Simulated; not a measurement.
## Scatterers in a linear Zn chain

Which defect blocks the current most, and in which spin?

Calculated with an electronic-structure code; DFT PBEsol, plane waves, PAW; relaxation of a chain's period, in the first sound run; inputs show where later runs differ.

**1. The starting structure**

The cell holds 1 atom: 1 Zn. Cell: a = 7.500 Å, b = 7.500 Å, c = 2.269 Å, α = 90.0°, β = 90.0°, γ = 90.0°. Vacuum lies along a and b. The structure's axis is c.

**2. Relaxation of atoms and period**

Band widths follow the bond lengths, so the chain is relaxed first. The atoms and the third cell vector are free; the box across stays fixed as vacuum. Moments are seeded so that a magnetic state can form if it lies lower. A Fermi-Dirac smearing is set since the result may be a metal. The pressure printed is a third of the stress's trace over the whole box, vacuum included; only the stress along the axis is relaxed.

Input file input.yaml:

```yaml
crystal:
  lattice:
    - [7.5, 0.0, 0.0]
    - [0.0, 7.5, 0.0]
    - [0.0, 0.0, 2.2692]
  atoms:
    - { symbol: Zn, position: [0.5, 0.5, 0.0], spin: 0.5 }
magnetization:
  spin_polarized: true
kpoints:
  mp_grid: { grid: [1, 1, 36] }
scf:
  occupations: { method: fermi_dirac, width: 0.05 }
hamiltonian:
  xc: pbesol
relax:
  cell: { fix: [a, b, alpha, beta, gamma] }
  max_steps: 60
```

Command:

```
$ dft run input.yaml --threads 4 --pin off --max-ram 8192MiB --backend cpu --events-out ev --progress --plain --runs-dir out
```

Numbers of over 12 decimals in the logs are rounded to 6 here.

Log:

```text
Engine: dft, x86_64-unknown-linux-gnu
Pseudopotentials: kind: paw
Pseudopotential: Zn, paw, valence charge 12, recommended cutoff 420 eV (normal), Zn.paw
Functional definition: PBEsol
  exchange = pbesol_x
  correlation = pbesol_c
Crystal: 1 atoms, lattice volume = 127.643 Å³
Basis set: ecut = 420 eV, 2511 PW (Γ), exchange–correlation on 108×108×32 points (8 copies of the dense FFT grid, shifted against one another)
Bands: 11, of which v1, the nominal top of the filled ones, is band 6 counted from 1 (5 counted from 0)
Symmetry: 16 space group operations
Space group: P4/mmm (ITA 123), of the structure as read, at distance tolerance 5.0e-5 Å
Magnetic group: BNS 123.339 (UNI 999), of the structure as read, at distance tolerance 5.0e-5 Å
k-points: 19 of 36
Non-local potential: Zn, projectors of the file, l = 0: 2, l = 1: 2, l = 2: 3, l = 3: 1
PAW form: soft (Blöchl's): semilocal exchange-correlation on the pseudo side does not see the compensation charge
PAW frozen core: Zn, regenerated for the run's functional, and the local potential with it (the file was generated under x = pbe(κ = 0.804, μ = 0.219515), c = pbe(β = 0.066725))
PAW one-centre angular grid: Zn, 590 points (default); XC on 64 Gauss nodes
Initial density: superposition of atomic densities (neutral atoms: chi_scale 0, normalization atom)
Starting moments: Σ|m| = 0.5 μB on 1 of 1 site
Initial wavefunctions: pseudopotential atomic-orbital guess
Functional: x = pbesol(κ = 0.804, μ = 0.123457), c = pbesol(β = 0.046)
iter 1 solved again at ethr=2.27e-3 eV; its pass at ethr=3.10e-3 eV (dr2=2.73e-1 eV) is discarded
SCF iter   1: F=—  HF=-3279.530726 eV  |F-HF|=—  |Δ(HF+E_count)|=         —  Δρ=2.55e-2 (↑2.55e-2 ↓1.59e-2)  dr2=2.79e-1  dr2_m=4.52e-1  M=0.107 μB ∫|m|=0.107 μB  β_m=0.30  ethr=2.27e-3  ⟨swp⟩=1.0  Hψ=3369  notcnv=0
preconditioner: auto → LDOS  [metal: Δε(μ)=0.161 eV  Ē_g=11.332 eV  σ=0.050 eV  W_gap=0.46  n_scr=12 (ndim 8)  ℏωp=11.4 eV  f_vac=0.694  D(μ)=1.56/eV (n_scr^D=8)]
spin=Collinear: LDOS preconditioning applied to the charge; magnetization (m = ρ↑ − ρ↓) channel mixes plain (no charge-response kernel on spin).
SCF iter   2: F=—  HF=-3279.507429 eV  |F-HF|=—  |Δ(HF+E_count)|=   2.33e-2  Δρ=1.60e-2 (↑1.60e-2 ↓1.37e-2)  dr2=1.42e-1  dr2_m=2.31e-1  M=0.105 μB ∫|m|=0.105 μB  β_m=0.30  ethr=2.27e-3  ⟨swp⟩=2.9  Hψ=722  notcnv=0
SCF iter   3: F=—  HF=-3279.489794 eV  |F-HF|=—  |Δ(HF+E_count)|=   1.76e-2  Δρ=1.07e-2 (↑1.07e-2 ↓1.02e-2)  dr2=4.62e-2  dr2_m=1.17e-1  M=0.117 μB ∫|m|=0.117 μB  β_m=0.30  ethr=1.19e-3  ⟨swp⟩=2.0  Hψ=773  notcnv=0  defer=7
SCF iter   4: F=—  HF=-3279.487537 eV  |F-HF|=—  |Δ(HF+E_count)|=   2.26e-3  Δρ=7.74e-3 (↑7.05e-3 ↓7.74e-3)  dr2=5.34e-3  dr2_m=6.02e-2  M=0.114 μB ∫|m|=0.114 μB  β_m=0.30  ethr=3.85e-4  ⟨swp⟩=2.0  Hψ=572  notcnv=0  defer=20
SCF iter   5: F=—  HF=-3279.498161 eV  |F-HF|=—  |Δ(HF+E_count)|=   1.06e-2  Δρ=5.21e-3 (↑5.21e-3 ↓5.05e-3)  dr2=3.09e-4  dr2_m=3.08e-2  M=0.115 μB ∫|m|=0.115 μB  β_m=0.30  ethr=4.45e-5  ⟨swp⟩=2.6  Hψ=718  notcnv=0  defer=20
SCF iter   6: F=—  HF=-3279.499803 eV  |F-HF|=—  |Δ(HF+E_count)|=   1.64e-3  Δρ=3.73e-3 (↑3.73e-3 ↓3.62e-3)  dr2=1.60e-4  dr2_m=1.57e-2  M=0.119 μB ∫|m|=0.119 μB  β_m=0.30  ethr=2.58e-6  ⟨swp⟩=2.2  Hψ=672  notcnv=0  defer=20
SCF iter   7: F=—  HF=-3279.500839 eV  |F-HF|=—  |Δ(HF+E_count)|=   1.04e-3  Δρ=2.63e-3 (↑2.63e-3 ↓2.63e-3)  dr2=1.54e-5  dr2_m=8.08e-3  M=0.122 μB ∫|m|=0.123 μB  β_m=0.30  ethr=1.34e-6  ⟨swp⟩=2.7  Hψ=751  notcnv=0  defer=20
SCF iter   8: F=—  HF=-3279.501331 eV  |F-HF|=—  |Δ(HF+E_count)|=   4.92e-4  Δρ=1.90e-3 (↑1.87e-3 ↓1.90e-3)  dr2=1.57e-6  dr2_m=4.16e-3  M=0.126 μB ∫|m|=0.128 μB  β_m=0.30  ethr=1.28e-7  ⟨swp⟩=2.0  Hψ=644  notcnv=0  defer=20
Mixer restart at iter 8: flushing history
spin-set hold released at iteration 8 (site moments contracting): the magnetisation degrees of freedom join the quasi-Newton model from the next iteration; the mixer history was flushed
SCF iter   9: F=—  HF=-3279.501619 eV  |F-HF|=—  |Δ(HF+E_count)|=   2.88e-4  Δρ=1.37e-3 (↑1.35e-3 ↓1.37e-3)  dr2=1.29e-6  dr2_m=2.15e-3  M=0.130 μB ∫|m|=0.132 μB  β_m=0.65  ethr=1.31e-8  ⟨swp⟩=2.2  Hψ=662  notcnv=0  defer=20
SCF iter  10: F=—  HF=-3279.502094 eV  |F-HF|=—  |Δ(HF+E_count)|=   4.75e-4  Δρ=7.25e-5 (↑7.07e-5 ↓7.25e-5)  dr2=1.38e-6  dr2_m=5.78e-6  M=0.143 μB ∫|m|=0.149 μB  β_m=0.82  ethr=1.08e-8  ⟨swp⟩=3.4  Hψ=976  notcnv=0  defer=20
SCF iter  11: F=—  HF=-3279.502132 eV  |F-HF|=—  |Δ(HF+E_count)|=   3.86e-5  Δρ=4.41e-5 (↑4.41e-5 ↓4.20e-5)  dr2=7.36e-7  dr2_m=2.09e-6  M=0.147 μB ∫|m|=0.153 μB  β_m=0.91  ethr=1.08e-8  ⟨swp⟩=2.1  Hψ=688  notcnv=0  defer=20
SCF iter  12: F=—  HF=-3279.502154 eV  |F-HF|=—  |Δ(HF+E_count)|=   2.15e-5  Δρ=2.70e-5 (↑2.14e-5 ↓2.70e-5)  dr2=1.61e-6  dr2_m=1.15e-8  M=0.151 μB ∫|m|=0.157 μB  β_m=0.67  ethr=6.13e-9  ⟨swp⟩=2.6  Hψ=670  notcnv=0  defer=20
SCF iter  13: F=—  HF=-3279.502153 eV  |F-HF|=—  |Δ(HF+E_count)|=   8.24e-7  Δρ=4.57e-6 (↑4.57e-6 ↓2.79e-6)  dr2=9.04e-8  dr2_m=3.81e-9  M=0.151 μB ∫|m|=0.158 μB  β_m=0.74  ethr=8.33e-10  ⟨swp⟩=2.8  Hψ=1541  notcnv=0
SCF iter  14: F=—  HF=-3279.502153 eV  |F-HF|=—  |Δ(HF+E_count)|=  4.47e-10  Δρ=1.59e-6 (↑8.52e-7 ↓1.59e-6)  dr2=1.62e-8  dr2_m=5.52e-10  M=0.151 μB ∫|m|=0.158 μB  β_m=0.87  ethr=7.54e-10  ⟨swp⟩=3.5  Hψ=1065  notcnv=0
SCF iter  15: F=—  HF=-3279.502153 eV  |F-HF|=—  |Δ(HF+E_count)|=   1.08e-9  Δρ=5.28e-7 (↑5.28e-7 ↓3.20e-7)  dr2=4.50e-10  dr2_m=1.72e-10  M=0.151 μB ∫|m|=0.158 μB  β_m=0.93  ethr=1.35e-10  ⟨swp⟩=3.4  Hψ=1000  notcnv=0
SCF iter  16: F=-3279.502153 eV  HF=-3279.502153 eV  |F-HF|=5.50e-11  |Δ(HF+E_count)|=   1.97e-9  Δρ=8.46e-8 (↑8.46e-8 ↓7.22e-8)  dr2=7.18e-12  dr2_m=4.60e-12  M=0.151 μB ∫|m|=0.158 μB  ethr=3.75e-12  ⟨swp⟩=2.9  Hψ=841  notcnv=0
SCF 1 converged in 16 iterations: F = -3279.502153 eV  dr2 = 7.18e-12
  greatest PAW one-centre occupation: 0.986 electrons in one spin orbital (limit 2), on the Zn atom at site 0 (counted from 0), in its partial waves of l = 2
relax step   1: F+E_penalty+E_count = -3279.50215292 eV  Δ(F+E_penalty+E_count) = +0.000e0 eV  max|allowed force component| = 0.000e0 eV/Å  Δτ_max = 0.0000 Å  P = +1.098 GPa  Ω = 127.643 Å³  fix = [a, b, alpha, beta, gamma]  reactions: a -0.006, b -0.006 GPa  (16 SCF iters, dr2 threshold 1.00e-7 eV, accepted)
Crystal: 1 atoms, lattice volume = 130.986 Å³
Basis set: ecut = 420 eV, 2527 PW (Γ), exchange–correlation on 108×108×32 points (8 copies of the dense FFT grid, shifted against one another)
Initial density: handed on by an earlier stage of this run
[...]
relax step   5: F+E_penalty+E_count = -3279.61796595 eV  Δ(F+E_penalty+E_count) = -1.955e-4 eV  max|allowed force component| = 0.000e0 eV/Å  Δτ_max = 0.0000 Å  P = -0.042 GPa  Ω = 140.356 Å³  energy of the carried Pulay correction = -5.853e-4 eV  fix = [a, b, alpha, beta, gamma]  reactions: a -0.075, b -0.075 GPa  (8 SCF iters, dr2 threshold 3.14e-8 eV, accepted)
Basis set: ecut = 420 eV, 2745 PW (Γ), exchange–correlation on 108×108×36 points (8 copies of the dense FFT grid, shifted against one another)
Initial wavefunctions: pseudopotential atomic-orbital guess (no wavefunctions were taken with the density)
iter 1 solved again at ethr=3.20e-6 eV; its pass at ethr=3.10e-3 eV (dr2=3.84e-4 eV) is discarded
SCF iter   1: F=—  HF=-3279.610238 eV  |F-HF|=—  |Δ(HF+E_count)|=         —  Δρ=2.46e-4 (↑2.46e-4 ↓2.46e-4)  dr2=3.23e-5  dr2_m=1.66e-12  M=-0.000 μB ∫|m|=0.000 μB  β_m=0.30  ethr=3.20e-6  ⟨swp⟩=2.4  Hψ=3584  notcnv=0
preconditioner: auto → none  [insulator: Δε(μ)=0.347 eV  Ē_g=10.735 eV  σ=0.050 eV  W_gap=0.65  n_scr=12 (ndim 8)  ℏωp=10.9 eV  f_vac=0.709  D(μ)=0.92/eV (n_scr^D=4)  ε∞_Penn≈2.0]
SCF iter   2: F=—  HF=-3279.613761 eV  |F-HF|=—  |Δ(HF+E_count)|=   3.52e-3  Δρ=1.71e-4 (↑1.71e-4 ↓1.71e-4)  dr2=5.48e-6  dr2_m=1.25e-12  M=-0.000 μB ∫|m|=0.000 μB  β_m=0.36  ethr=2.69e-7  ⟨swp⟩=2.1  Hψ=656  notcnv=0
SCF iter   3: F=—  HF=-3279.616579 eV  |F-HF|=—  |Δ(HF+E_count)|=   2.82e-3  Δρ=9.64e-5 (↑9.64e-5 ↓9.64e-5)  dr2=4.59e-6  dr2_m=8.96e-13  M=-0.000 μB ∫|m|=0.000 μB  β_m=0.67  ethr=4.57e-8  ⟨swp⟩=2.1  Hψ=825  notcnv=0
SCF iter   4: F=—  HF=-3279.618342 eV  |F-HF|=—  |Δ(HF+E_count)|=   1.76e-3  Δρ=4.13e-5 (↑4.13e-5 ↓4.13e-5)  dr2=5.99e-6  dr2_m=4.53e-13  M=-0.000 μB ∫|m|=0.000 μB  β_m=0.58  ethr=3.83e-8  ⟨swp⟩=2.5  Hψ=858  notcnv=0
SCF iter   5: F=—  HF=-3279.618557 eV  |F-HF|=—  |Δ(HF+E_count)|=   2.15e-4  Δρ=1.28e-5 (↑1.28e-5 ↓1.28e-5)  dr2=1.57e-7  dr2_m=1.60e-13  M=-0.000 μB ∫|m|=0.000 μB  β_m=0.79  ethr=3.83e-8  ⟨swp⟩=2.0  Hψ=800  notcnv=0
SCF iter   6: F=—  HF=-3279.618616 eV  |F-HF|=—  |Δ(HF+E_count)|=   5.87e-5  Δρ=2.46e-6 (↑2.46e-6 ↓2.45e-6)  dr2=4.30e-8  dr2_m=8.26e-14  M=-0.000 μB ∫|m|=0.000 μB  β_m=0.78  ethr=1.31e-9  ⟨swp⟩=2.9  Hψ=851  notcnv=0
SCF iter   7: F=—  HF=-3279.618618 eV  |F-HF|=—  |Δ(HF+E_count)|=   2.21e-6  Δρ=3.46e-7 (↑3.46e-7 ↓3.43e-7)  dr2=9.61e-10  dr2_m=3.44e-14  M=-0.000 μB ∫|m|=0.000 μB  β_m=0.79  ethr=3.59e-10  ⟨swp⟩=2.1  Hψ=496  notcnv=0
SCF iter   8: F=—  HF=-3279.618954 eV  |F-HF|=—  |Δ(HF+E_count)|=   3.36e-4  Δρ=3.23e-6 (↑3.23e-6 ↓3.23e-6)  dr2=2.07e-7  dr2_m=1.38e-14  M=-0.000 μB ∫|m|=0.000 μB  β_m=0.79  ethr=8.01e-12  ⟨swp⟩=3.7  Hψ=1078  notcnv=0
SCF iter   9: F=—  HF=-3279.618954 eV  |F-HF|=—  |Δ(HF+E_count)|=   3.07e-9  Δρ=3.15e-6 (↑3.15e-6 ↓3.15e-6)  dr2=1.98e-7  dr2_m=1.45e-14  M=-0.000 μB ∫|m|=0.000 μB  β_m=0.56  ethr=8.01e-12  ⟨swp⟩=1.0  Hψ=418  notcnv=0
SCF iter  10: F=—  HF=-3279.618954 eV  |F-HF|=—  |Δ(HF+E_count)|=   2.22e-8  Δρ=2.48e-6 (↑2.48e-6 ↓2.48e-6)  dr2=1.23e-7  dr2_m=2.30e-14  M=-0.000 μB ∫|m|=0.000 μB  β_m=0.64  ethr=8.01e-12  ⟨swp⟩=2.1  Hψ=672  notcnv=0
SCF iter  11: F=—  HF=-3279.618954 eV  |F-HF|=—  |Δ(HF+E_count)|=   1.94e-8  Δρ=1.64e-6 (↑1.64e-6 ↓1.64e-6)  dr2=5.34e-8  dr2_m=2.64e-14  M=-0.000 μB ∫|m|=0.000 μB  β_m=0.82  ethr=8.01e-12  ⟨swp⟩=2.1  Hψ=670  notcnv=0
SCF iter  12: F=—  HF=-3279.618954 eV  |F-HF|=—  |Δ(HF+E_count)|=   1.34e-8  Δρ=5.73e-7 (↑5.69e-7 ↓5.73e-7)  dr2=6.42e-9  dr2_m=1.48e-14  M=-0.000 μB ∫|m|=0.000 μB  β_m=0.91  ethr=8.01e-12  ⟨swp⟩=2.4  Hψ=680  notcnv=0
SCF iter  13: F=—  HF=-3279.618954 eV  |F-HF|=—  |Δ(HF+E_count)|=   1.55e-9  Δρ=2.35e-7 (↑2.32e-7 ↓2.35e-7)  dr2=1.07e-9  dr2_m=4.83e-15  M=-0.000 μB ∫|m|=0.000 μB  β_m=0.95  ethr=8.01e-12  ⟨swp⟩=2.8  Hψ=584  notcnv=0
SCF iter  14: F=—  HF=-3279.618954 eV  |F-HF|=—  |Δ(HF+E_count)|=  2.95e-10  Δρ=4.56e-8 (↑4.45e-8 ↓4.56e-8)  dr2=4.05e-11  dr2_m=1.19e-15  M=-0.000 μB ∫|m|=0.000 μB  β_m=0.78  ethr=8.01e-12  ⟨swp⟩=2.1  Hψ=460  notcnv=0
SCF iter  15: F=-3279.618954 eV  HF=-3279.618954 eV  |F-HF|=6.37e-12  |Δ(HF+E_count)|=  8.19e-12  Δρ=2.29e-8 (↑2.21e-8 ↓2.29e-8)  dr2=9.27e-12  dr2_m=4.60e-16  M=-0.000 μB ∫|m|=0.000 μB  ethr=1.00e-12  ⟨swp⟩=3.9  Hψ=1571  notcnv=0
the starting moments were not kept: the SCF closed with an absolute magnetisation of 9.4e-8 μB, where they sum to 0.5 μB in size (1 site). That is at most 0.1 of that sum. Measured as dr2_m measures the in/out step, that magnetisation stands 7.3e-16 eV from none, at or under the dr2_threshold of 1.0e-11 eV: it is no larger than a step whose dr2_m would equal this threshold.
SCF 6 converged in 15 iterations: F = -3279.618954 eV  dr2 = 9.27e-12
relax step   6: F+E_penalty+E_count = -3279.61895424 eV  Δ(F+E_penalty+E_count) = -9.883e-4 eV  max|allowed force component| = 0.000e0 eV/Å  Δτ_max = 0.0000 Å  P = -0.034 GPa  Ω = 140.356 Å³  fix = [a, b, alpha, beta, gamma]  reactions: a -0.073, b -0.073 GPa  stress off target by 4.25e-2 GPa on what of the cell is left free  SCF on the basis re-selected at this cell (its energy is not comparable with the rows above)  (15 SCF iters)
basis re-selected at this cell: Δ(F+E_penalty+E_count) = -9.883e-4 eV, ΔP = +0.008 GPa vs the last step (what re-selecting the basis moved, of the pressure what is left beyond the Pulay correction that the steps carried, after the strain that the cell walked since its last selection, with what the two solves' SCF thresholds leave and, on support functions, any second-order correction that the steps lacked; it is no measure of the basis error at this ecutwfc). The dense FFT grid was sized anew with the basis: this SCF ran on 54×54×18 points, the steps before it on 54×54×16, so part of this shift can come from that change (see relax.cell in the input reference). [rest of the remark cut]
SCF converged after 15 iterations
Magnetization: -0.0000 μB (6.0000 up, 6.0000 down)
Absolute magnetization: 0.0000 μB (∫|ρ↑−ρ↓|, with the PAW one-centre terms)
Spin contamination: 0.0000 ħ² per cell (⟨S²⟩ above its minimum at these occupations)
Per-site moments (μB) at R_I (Å): [(-1.1627924474315315e-8, 1.029274)]
Free energy (F): -3279.618954 eV
Harris-Foulkes:  -3279.618954 eV  (|F-HF|=6.37e-12)
Internal energy: -3279.610824 eV  (E = F + TS)
E sigma→0 (E₀):  -3279.614889 eV
Entropy (-TS):   -0.008131 eV (-8.131 meV/atom)
Fermi energy:    -0.975634 eV
--- Per-component energies (eV) ---
  E_band       = -96.410404
  E_kinetic    = 130.016065
  E_local      = -3262.487483  (includes V_loc(G=0)·N_el)
  E_nonlocal   = 612.548644
  E_hartree    = 1432.626146
  E_xc         = -134.196373
  E_vxc        = -50.250843  (∫ρ·V_xc dr)
  E_paw        = -1788.059415  (= ΣΔE_a)
  E_vpaw       = -391.488860  (= ΣTr[D̂ρ^β])
  E_aug_tail   = -0.000358  (compensation charges beyond the density's cutoff)
  E_ewald      = -270.855403
  E_core_change = 0.797355  (= ΣΔE_core)
  E_smearing   = -0.008131  (= −TS)
  E_closure    = -0.000000  (closes the sum)
  Σ components = -3279.618954   (vs F -3279.618954, Δ=0.00e0)
--- Forces (eV/Å), atoms counted from 1 ---
  atom   1  Zn     0.00000000     0.00000000     0.00000000
  max |Σ_I F_I| component: 6.31e-29 eV/Å
--- Stress (GPa, compression-positive) ---
       -0.072735       0.000000       0.000000
        0.000000      -0.072735       0.000000
        0.000000       0.000000       0.042521
  P = ⅓ Tr σ = -0.0343 GPa (-0.343 kbar)
--- Relaxed structure (5 steps of the walk, 5 accepted, 1 SCFs on fresh bases) ---
  F+E_penalty+E_count = -3279.61895424 eV   max|allowed force component| = 0.000e0 eV/Å   (the final SCF, on the basis selected at the relaxed cell)
  cell:  # Å, volume = 140.3556 Å³
    - [7.5, 0.0, 0.0]
    - [0.0, 7.5, 0.0]
    - [0.0, 0.0, 2.495211]
  atoms:
    - { symbol: Zn, position: [0.5, 0.5, 0.0] }
```

Run time: 3.3 s. Hardware: 4 threads of AMD EPYC 9B45 (Zen 5), shared host; peak memory 0.49 GiB; 11 s of CPU time.

The steps of the relaxation:

| step | energy less that of the first step (eV) | largest force component (eV/Å) | pressure (GPa) | volume (Å³) |
| --- | --- | --- | --- | --- |
| 1 | 0.0000 | 0.0000 | 1.10 | 127.64 |
| 2 | -0.0560 | 0.0000 | 0.70 | 130.99 |
| 3 | -0.1097 | 0.0000 | 0.17 | 137.18 |
| 4 | -0.1156 | 0.0000 | -0.01 | 139.83 |
| 5 | -0.1158 | 0.0000 | -0.04 | 140.36 |
| 6* | -0.1168 | 0.0000 | -0.03 | 140.36 |

Relaxation steps marked * repeat the geometry before them on a plane-wave basis chosen anew for their cell, so energy and pressure can jump there.

| cell as run | before | after | change |
| --- | --- | --- | --- |
| c (Å) | 2.269 | 2.495 | +10.0 % |

The relaxed structure:

```
Zn
1.0
     7.50000    0.00000    0.00000
     0.00000    7.50000    0.00000
     0.00000    0.00000    2.49521
Zn
1
Direct
  0.50000 0.50000 0.00000
```

Numbers from this step:

```yaml
energy_at_zero_smearing: -3279.6149 eV
cell_length_along_the_wire: 2.495 Å
```

The cell's length comes to 2.495 Å with no moment.

(Continued in part 2 of 5.)

[Logs are printed without paths, hosts, clocks, repeated set-up lines and the standing remarks that a program may print on its own settings, such as how far it seeks lower states.]

[Hosts, paths, dates, database ids (printed as entryN), source tags and the programs' standing remarks are cut or masked in the printed files.]
